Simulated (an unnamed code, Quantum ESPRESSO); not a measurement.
# Gate doping of 1T-NiO2, 1 layer, part 3 of 8

Aim: where the induced charge goes and how the bands change when 1T-NiO2, 1 layer is doped by a gate.

Quantum ESPRESSO 7.5; plane-wave DFT, LDA, GBRV ultrasoft pseudopotentials; geometry by the unnamed code with PAW datasets.

So far. Step 3 (SCF with pw.x: neutral sheet, no gate): The run needed 22 iterations to bring the estimated error under 1e-07 Ry.

### Step 6. Band structure: neutral sheet, no gate

The density is frozen and the levels are solved along a path.

Contents of g0.bands.in:

```
&control
  prefix = 'g0.bands'
  outdir = './out'
  pseudo_dir = './pseudo'
  calculation = 'bands'
  tefield = .true.
  dipfield = .true.
/
&system
  ibrav = 0
  nat = 3
  ntyp = 2
  ecutwfc = 40
  ecutrho = 200
  occupations = 'smearing'
  smearing = 'fd'
  degauss = 0.004
  edir = 3
  emaxpos = 0.229769
  eopreg = 0.01
  eamp = 0.0
  nbnd = 21
/
&electrons
  conv_thr = 1e-07
  mixing_beta = 0.4
  electron_maxstep = 120
  mixing_mode = 'local-TF'
/
ATOMIC_SPECIES
  O   15.9990  o_lda_v1.2.uspp.F.UPF
  Ni  58.6934  ni_lda_v1.4.uspp.F.UPF
CELL_PARAMETERS angstrom
  2.82040935733560 0.00000000000000 0.00000000000000
  -1.41020467866780 2.44254615252397 0.00000000000000
  0.00000000000000 0.00000000000000 23.98981920010000
ATOMIC_POSITIONS crystal
  O   0.666666666667 0.333333333333 0.460725530457
  Ni  -0.000000000000 -0.000000000000 0.499999994732
  O   0.333333333333 0.666666666667 0.539274474811
K_POINTS crystal_b
4
  0.0000000000 0.0000000000 0.0000000000 14
  0.5000000000 0.0000000000 0.0000000000 14
  0.3333333333 0.3333333333 0.0000000000 14
  0.0000000000 0.0000000000 0.0000000000 1
```

Command:

```sh
$ cp -r out/g0.save out/g0.bands.save
$ cp out/g0.xml out/g0.bands.xml
$ OMP_NUM_THREADS=1 mpirun -n 4 pw.x -nk 4 -in g0.bands.in > g0.bands.out
```

The program printed:

```text
[banner, memory and clock lines left out]
Program PWSCF v.7.5 starts

          URL

     Presently no symmetry can be used with electric field

     Atomic positions and unit cell read from directory:
     ./out/g0.bands.save/

     G-vector sticks info

     bravais-lattice index     =            0
     lattice parameter (alat)  =       5.3298  a.u.
     unit-cell volume          =    1115.2661 (a.u.)^3
     number of atoms/cell      =            3
     number of atomic types    =            2
     number of electrons       =        30.00
     number of Kohn-Sham states=           21
     kinetic-energy cutoff     =      40.0000  Ry
     charge density cutoff     =     200.0000  Ry
     Exchange-correlation=  SLA  PZ   NOGX NOGC
                           (   1   1   0   0   0   0   0)

     celldm(1)=   5.329801  celldm(2)=   0.000000  celldm(3)=   0.000000
     celldm(4)=   0.000000  celldm(5)=   0.000000  celldm(6)=   0.000000

     crystal axes: (cart. coord. in units of alat)
               a(1) = (   1.000000   0.000000   0.000000 )
               a(2) = (  -0.500000   0.866025   0.000000 )
               a(3) = (   0.000000   0.000000   8.505793 )

     reciprocal axes: (cart. coord. in units 2 pi/alat)
               b(1) = (  1.000000  0.577350 -0.000000 )
               b(2) = (  0.000000  1.154701  0.000000 )
               b(3) = (  0.000000 -0.000000  0.117567 )

     PseudoPot. # 1 for O  read from file:
     ./pseudo/o_lda_v1.2.uspp.F.UPF
     Pseudo is Ultrasoft + core correction, Zval =  6.0
     Generated by new atomic code, or converted to UPF format
     Using radial grid of  737 points,  5 beta functions with:
                l(1) =   0
                l(2) =   0
                l(3) =   1
                l(4) =   1
                l(5) =   2
     Q(r) pseudized with  8 coefficients,  rinner =    0.900   0.900   0.900
                                                       0.900   0.900

     PseudoPot. # 2 for Ni read from file:
     ./pseudo/ni_lda_v1.4.uspp.F.UPF
     Pseudo is Ultrasoft + core correction, Zval = 18.0
     Generated by new atomic code, or converted to UPF format
     Using radial grid of  865 points,  6 beta functions with:
                l(1) =   0
                l(2) =   0
                l(3) =   1
                l(4) =   1
                l(5) =   2
                l(6) =   2
     Q(r) pseudized with 10 coefficients,  rinner =    0.980   0.980   0.980
                                                       0.980   0.980

     atomic species   valence    mass     pseudopotential
     O                 6.00    15.99900     O ( 1.00)
     Ni               18.00    58.69340     Ni( 1.00)

     No symmetry found

   Cartesian axes

     site n.     atom                  positions (alat units)
         1        O      tau(   1) = (   0.5000000   0.2886751   3.9188362  )
         2        Ni     tau(   2) = (   0.0000000   0.0000000   4.2528966  )
         3        O      tau(   3) = (  -0.0000000   0.5773503   4.5869573  )

     number of k points=    43  Fermi-Dirac smearing, width (Ry)=  0.0040
                       cart. coord. in units 2pi/alat
        k(    1) = (   0.0000000   0.0000000   0.0000000), wk =   0.0465116
        k(    2) = (   0.0357143   0.0206197   0.0000000), wk =   0.0465116
        k(    3) = (   0.0714286   0.0412393   0.0000000), wk =   0.0465116
        k(    4) = (   0.1071429   0.0618590   0.0000000), wk =   0.0465116
        k(    5) = (   0.1428571   0.0824786   0.0000000), wk =   0.0465116
        k(    6) = (   0.1785714   0.1030983   0.0000000), wk =   0.0465116
        k(    7) = (   0.2142857   0.1237179   0.0000000), wk =   0.0465116
        k(    8) = (   0.2500000   0.1443376   0.0000000), wk =   0.0465116
        k(    9) = (   0.2857143   0.1649572   0.0000000), wk =   0.0465116
        k(   10) = (   0.3214286   0.1855769   0.0000000), wk =   0.0465116
        k(   11) = (   0.3571429   0.2061965   0.0000000), wk =   0.0465116
        k(   12) = (   0.3928571   0.2268162   0.0000000), wk =   0.0465116
        k(   13) = (   0.4285714   0.2474358   0.0000000), wk =   0.0465116
        k(   14) = (   0.4642857   0.2680555   0.0000000), wk =   0.0465116
        k(   15) = (   0.5000000   0.2886751   0.0000000), wk =   0.0465116
        k(   16) = (   0.4880952   0.3092948   0.0000000), wk =   0.0465116
        k(   17) = (   0.4761905   0.3299144   0.0000000), wk =   0.0465116
        k(   18) = (   0.4642857   0.3505341   0.0000000), wk =   0.0465116
        k(   19) = (   0.4523810   0.3711537   0.0000000), wk =   0.0465116
        k(   20) = (   0.4404762   0.3917734   0.0000000), wk =   0.0465116
        k(   21) = (   0.4285714   0.4123930   0.0000000), wk =   0.0465116
        k(   22) = (   0.4166667   0.4330127   0.0000000), wk =   0.0465116
        k(   23) = (   0.4047619   0.4536324   0.0000000), wk =   0.0465116
        k(   24) = (   0.3928571   0.4742520   0.0000000), wk =   0.0465116
        k(   25) = (   0.3809524   0.4948717   0.0000000), wk =   0.0465116
        k(   26) = (   0.3690476   0.5154913   0.0000000), wk =   0.0465116
        k(   27) = (   0.3571429   0.5361110   0.0000000), wk =   0.0465116
        k(   28) = (   0.3452381   0.5567306   0.0000000), wk =   0.0465116
        k(   29) = (   0.3333333   0.5773503   0.0000000), wk =   0.0465116
        k(   30) = (   0.3095238   0.5361110   0.0000000), wk =   0.0465116
        k(   31) = (   0.2857143   0.4948717   0.0000000), wk =   0.0465116
        k(   32) = (   0.2619048   0.4536324   0.0000000), wk =   0.0465116
        k(   33) = (   0.2380952   0.4123930   0.0000000), wk =   0.0465116
        k(   34) = (   0.2142857   0.3711537   0.0000000), wk =   0.0465116
        k(   35) = (   0.1904762   0.3299144   0.0000000), wk =   0.0465116
        k(   36) = (   0.1666667   0.2886751   0.0000000), wk =   0.0465116
        k(   37) = (   0.1428571   0.2474358   0.0000000), wk =   0.0465116
        k(   38) = (   0.1190476   0.2061965   0.0000000), wk =   0.0465116
        k(   39) = (   0.0952381   0.1649572   0.0000000), wk =   0.0465116
        k(   40) = (   0.0714286   0.1237179   0.0000000), wk =   0.0465116
        k(   41) = (   0.0476190   0.0824786   0.0000000), wk =   0.0465116
        k(   42) = (   0.0238095   0.0412393   0.0000000), wk =   0.0465116
        k(   43) = (   0.0000000   0.0000000   0.0000000), wk =   0.0465116

     Dense  grid:    53011 G-vectors     FFT dimensions: (  24,  24, 216)

     Smooth grid:    38259 G-vectors     FFT dimensions: (  24,  24, 192)

     Check: negative core charge=   -0.000004

     The potential is recalculated from file :
     ./out/g0.bands.save/charge-density

[...]
-108.8268 -69.7453 -69.7107 -69.4130 -22.9565 -22.4918 -11.8600 -10.2156
   -10.1989  -9.0872  -8.2799  -7.3192  -6.9748  -6.8570  -6.3712  -3.9641
    -3.3594   5.9792   6.4399   6.9435   7.2856

          k = 0.4643 0.2681 0.0000 (  4764 PWs)   bands (ev):

  -108.8267 -69.7471 -69.7112 -69.4129 -22.8141 -22.5687 -11.9755 -10.2055
   -10.0909  -9.1214  -8.2060  -7.2782  -7.0969  -6.9739  -6.4443  -3.9079
    -3.3443   6.3699   6.9994   7.3877   7.7869

          k = 0.5000 0.2887 0.0000 (  4756 PWs)   bands (ev):

  -108.8266 -69.7477 -69.7114 -69.4128 -22.7276 -22.6328 -12.0156 -10.2025
   -10.0430  -9.1480  -8.1746  -7.2139  -7.1439  -7.0601  -6.4679  -3.8884
    -3.3390   6.5454   7.1511   7.6945   7.7964

          k = 0.4881 0.3093 0.0000 (  4750 PWs)   bands (ev):

  -108.8266 -69.7476 -69.7115 -69.4128 -22.7266 -22.6312 -12.0080 -10.2533
    -9.9886  -9.1479  -8.2053  -7.2651  -7.0911  -7.0575  -6.4545  -3.8888
    -3.3503   6.5663   7.1672   7.7031   7.8041

          k = 0.4762 0.3299 0.0000 (  4758 PWs)   bands (ev):

  -108.8266 -69.7474 -69.7120 -69.4127 -22.7237 -22.6267 -11.9856 -10.3409
    -9.8908  -9.1484  -8.2913  -7.3387  -7.0528  -7.0128  -6.4172  -3.8904
    -3.3838   6.6282   7.2151   7.7288   7.8271

          k = 0.4643 0.3505 0.0000 (  4758 PWs)   bands (ev):

  -108.8266 -69.7470 -69.7128 -69.4127 -22.7190 -22.6193 -11.9485 -10.4309
    -9.7836  -9.1526  -8.4171  -7.4132  -7.0503  -6.9313  -6.3627  -3.8932
    -3.4365   6.7289   7.2936   7.7714   7.8650

          k = 0.4524 0.3712 0.0000 (  4750 PWs)   bands (ev):

  -108.8265 -69.7463 -69.7139 -69.4126 -22.7123 -22.6096 -11.8970 -10.5172
    -9.6733  -9.1671  -8.5622  -7.4873  -7.0531  -6.8490  -6.2995  -3.8971
    -3.5046   6.8645   7.4008   7.8305   7.9170

          k = 0.4405 0.3918 0.0000 (  4746 PWs)   bands (ev):

  -108.8265 -69.7456 -69.7153 -69.4126 -22.7039 -22.5980 -11.8317 -10.5979
    -9.5619  -9.2074  -8.7002  -7.5616  -7.0618  -6.7673  -6.2361  -3.9025
    -3.5829   7.0304   7.5340   7.9059   7.9822

          k = 0.4286 0.4124 0.0000 (  4752 PWs)   bands (ev):

  -108.8264 -69.7447 -69.7169 -69.4125 -22.6938 -22.5854 -11.7535 -10.6720
    -9.4506  -9.2970  -8.7993  -7.6370  -7.0755  -6.6876  -6.1786  -3.9095
    -3.6658   7.2211   7.6901   7.9970   8.0591

          k = 0.4167 0.4330 0.0000 (  4754 PWs)   bands (ev):

  -108.8264 -69.7436 -69.7188 -69.4124 -22.6820 -22.5724 -11.6632 -10.7386
    -9.4425  -9.3404  -8.8463  -7.7147  -7.0931  -6.6108  -6.1310  -3.9179
    -3.7476   7.4306   7.8650   8.1034   8.1465

          k = 0.4048 0.4536 0.0000 (  4750 PWs)   bands (ev):

  -108.8263 -69.7424 -69.7208 -69.4123 -22.6687 -22.5601 -11.5623 -10.7972
    -9.6223  -9.2321  -8.8574  -7.7952  -7.1136  -6.5376  -6.0961  -3.9277
    -3.8227   7.6522   8.0528   8.2249   8.2443

          k = 0.3929 0.4743 0.0000 (  4748 PWs)   bands (ev):

  -108.8262 -69.7411 -69.7229 -69.4122 -22.6540 -22.5496 -11.4525 -10.8476
    -9.8139  -9.1268  -8.8504  -7.8792  -7.1355  -6.4688  -6.0754  -3.9385
    -3.8869   7.8781   8.2359   8.3605   8.3643

          k = 0.3810 0.4949 0.0000 (  4746 PWs)   bands (ev):

  -108.8262 -69.7397 -69.7250 -69.4121 -22.6380 -22.5420 -11.3367 -10.8896
   -10.0033  -9.0259  -8.8352  -7.9661  -7.1574  -6.4046  -6.0694  -3.9500
    -3.9375   8.0988   8.3723   8.5153   8.5358

          k = 0.3690 0.5155 0.0000 (  4742 PWs)   bands (ev):

  -108.8261 -69.7382 -69.7271 -69.4121 -22.6209 -22.5384 -11.2188 -10.9231
   -10.1803  -8.9321  -8.8172  -8.0532  -7.1775  -6.3445  -6.0781  -3.9724
    -3.9618   8.3032   8.4667   8.6850   8.7471

          k = 0.3571 0.5361 0.0000 (  4754 PWs)   bands (ev):

  -108.8261 -69.7366 -69.7293 -69.4120 -22.6028 -22.5402 -11.1066 -10.9484
   -10.3339  -8.8509  -8.7997  -8.1345  -7.1944  -6.2882  -6.1009  -3.9922
    -3.9734   8.4803   8.5389   8.8632   8.9589

          k = 0.3452 0.5567 0.0000 (  4756 PWs)   bands (ev):

  -108.8261 -69.7349 -69.7313 -69.4120 -22.5839 -22.5484 -11.0162 -10.9657
   -10.4466  -8.7931  -8.7850  -8.1973  -7.2061  -6.2344  -6.1363  -3.9983
    -3.9842   8.5888   8.6176   9.0271   9.1256

          k = 0.3333 0.5774 0.0000 (  4740 PWs)   bands (ev):

  -108.8261 -69.7332 -69.7332 -69.4119 -22.5656 -22.5628 -10.9767 -10.9750
   -10.4896  -8.7758  -8.7743  -8.2221  -7.2103  -6.1828  -6.1821  -3.9937
    -3.9936   8.6094   8.6794   9.1413   9.1451

          k = 0.3095 0.5361 0.0000 (  4745 PWs)   bands (ev):

  -108.8261 -69.7362 -69.7295 -69.4120 -22.6222 -22.5235 -11.0486 -10.9786
   -10.3677  -8.8732  -8.7755  -8.1302  -7.1900  -6.2980  -6.0830  -4.0078
    -3.9660   8.3394   8.4044   8.8369   9.3132

          k = 0.2857 0.4949 0.0000 (  4741 PWs)   bands (ev):

  -108.8262 -69.7382 -69.7258 -69.4122 -22.7191 -22.4821 -11.1325 -10.9678
   -10.1763  -9.0407  -8.8079  -7.9304  -7.1255  -6.4217  -5.9890  -4.0134
    -3.9369   7.6250   7.7175   8.4832   8.7130

          k = 0.2619 0.4536 0.0000 (  4755 PWs)   bands (ev):

  -108.8265 -69.7388 -69.7221 -69.4126 -22.8560 -22.4413 -11.1372 -10.9590
   -10.0300  -9.1802  -8.8736  -7.6866  -7.0249  -6.5150  -5.9059  -4.0078
    -3.9298   6.8558   6.9212   7.5356   7.9094

          k = 0.2381 0.4124 0.0000 (  4739 PWs)   bands (ev):

  -108.8268 -69.7379 -69.7185 -69.4131 -23.0289 -22.4024 -11.0532 -10.9670
    -9.9582  -9.2469  -8.9715  -7.4170  -6.9328  -6.5163  -5.8405  -3.9878
    -3.9575   6.1111   6.1322   6.6562   7.0582

          k = 0.2143 0.3712 0.0000 (  4747 PWs)   bands (ev):

  -108.8272 -69.7356 -69.7152 -69.4137 -23.2303 -22.3666 -10.9968 -10.8973
    -9.9539  -9.2241  -9.0956  -7.1330  -6.8983  -6.3838  -5.8012  -4.0211
    -3.9498   5.3846   5.4149   5.8575   6.2899

          k = 0.1905 0.3299 0.0000 (  4759 PWs)   bands (ev):

  -108.8277 -69.7320 -69.7120 -69.4145 -23.4497 -22.3348 -11.0384 -10.7133
    -9.9872  -9.2181  -9.1183  -6.8886  -6.8500  -6.1794  -5.7950  -4.1055
    -3.8896   4.6948   4.7758   5.1394   5.6054

          k = 0.1667 0.2887 0.0000 (  4757 PWs)   bands (ev):

  -108.8283 -69.7273 -69.7092 -69.4154 -23.6753 -22.3078 -11.0746 -10.5824
   -10.0322  -9.2621  -8.9477  -6.8746  -6.5949  -5.9713  -5.8278  -4.1779
    -3.8047   4.0699   4.2004   4.5012   5.0033

          k = 0.1429 0.2474 0.0000 (  4793 PWs)   bands (ev):

  -108.8289 -69.7222 -69.7067 -69.4163 -23.8957 -22.2858 -11.0921 -10.5659
   -10.1181  -9.1205  -8.7333  -6.8534  -6.4073  -5.9034  -5.7964  -4.1908
    -3.6984   3.5131   3.6929   3.9423   4.4819

          k = 0.1190 0.2062 0.0000 (  4797 PWs)   bands (ev):

  -108.8294 -69.7166 -69.7046 -69.4172 -24.1004 -22.2688 -11.0845 -10.6253
   -10.2601  -8.8089  -8.4923  -6.8248  -6.3281  -6.0150  -5.6703  -4.1028
    -3.5797   3.0252   3.2570   3.4632   4.0397

          k = 0.0952 0.1650 0.0000 (  4805 PWs)   bands (ev):

  -108.8300 -69.7112 -69.7028 -69.4180 -24.2801 -22.2564 -11.0533 -10.7079
   -10.4175  -8.4284  -8.2397  -6.7866  -6.3744  -6.1374  -5.5974  -3.9163
    -3.4630   2.6065   2.8958   3.0657   3.6759

          k = 0.0714 0.1237 0.0000 (  4803 PWs)   bands (ev):

  -108.8304 -69.7065 -69.7014 -69.4187 -24.4275 -22.2478 -11.0064 -10.7869
   -10.5587  -8.0578  -7.9903  -6.7314  -6.5089  -6.2556  -5.5743  -3.6783
    -3.3624   2.2599   2.6117   2.7526   3.3905

          k = 0.0476 0.0825 0.0000 (  4805 PWs)   bands (ev):

  -108.8308 -69.7027 -69.7004 -69.4193 -24.5369 -22.2425 -10.9565 -10.8499
   -10.6674  -7.7627  -7.7592  -6.6591  -6.6523  -6.3754  -5.5917  -3.4507
    -3.2880   1.9944   2.4066   2.5270   3.1844

          k = 0.0238 0.0412 0.0000 (  4841 PWs)   bands (ev):

  -108.8310 -69.7004 -69.6999 -69.4196 -24.6041 -22.2396 -10.9187 -10.8904
   -10.7353  -7.5872  -7.5757  -6.7748  -6.5634  -6.4776  -5.6298  -3.2885
    -3.2440   1.8250   2.2826   2.3911   3.0593

          k = 0.0000 0.0000 0.0000 (  4831 PWs)   bands (ev):

  -108.8311 -69.6996 -69.6996 -69.4197 -24.6267 -22.2387 -10.9043 -10.9043
   -10.7582  -7.5160  -7.5160  -6.8201  -6.5202  -6.5202  -5.6507  -3.2294
    -3.2294   1.7664   2.2410   2.3457   3.0173

     XML data file, pseudopotentials, collected wavefunctions

[key lines of the parts left out:]
Dipole field         -0.0000 Ry au,
```

Numbers from this step:

| Quantity | Value |
| --- | --- |
| valence top, on the run's zero | -5.574 eV |
| conduction bottom, on the run's zero | -4.346 eV |
| gap by band count | 1.228 eV |

Band numbers count within the set of bands kept for display. The electronic bands at the labelled points (eV, zero at the highest filled level of the SCF mesh; v1 is the highest filled band, c1 the lowest empty one):

```
  point     v4     v3     v2     v1    c1    c2
      Γ  -1.25  -0.95  -0.95  -0.08  2.34  2.34
halfway  -1.32  -0.68  -0.62  -0.23  1.23  2.12
      M  -1.64  -1.57  -1.49  -0.90  1.68  2.23
halfway  -2.14  -1.52  -1.04  -0.56  1.65  1.82
      K  -2.65  -1.64  -0.61  -0.61  1.58  1.58
halfway  -1.30  -1.02  -0.40  -0.26  1.39  1.77
      Γ  -1.25  -0.95  -0.95  -0.08  2.34  2.34
```

Along this path the valence top lies between K and Γ and the conduction bottom between Γ and M.

(Continued in part 4 of 8.)

[Logs are printed without paths, hosts, clocks, repeated set-up lines and the standing remarks that a program may print on its own settings, such as how far it seeks lower states.]

[Hosts, paths, dates, database ids (printed as entryN), source tags and the programs' standing remarks are cut or masked in the printed files.]

[Maps of the electrostatic potential energy from the unnamed code leave out the sawtooth potential of an applied field or a dipole correction, so their vacuum need not be flat; planar profiles and work functions include it.]
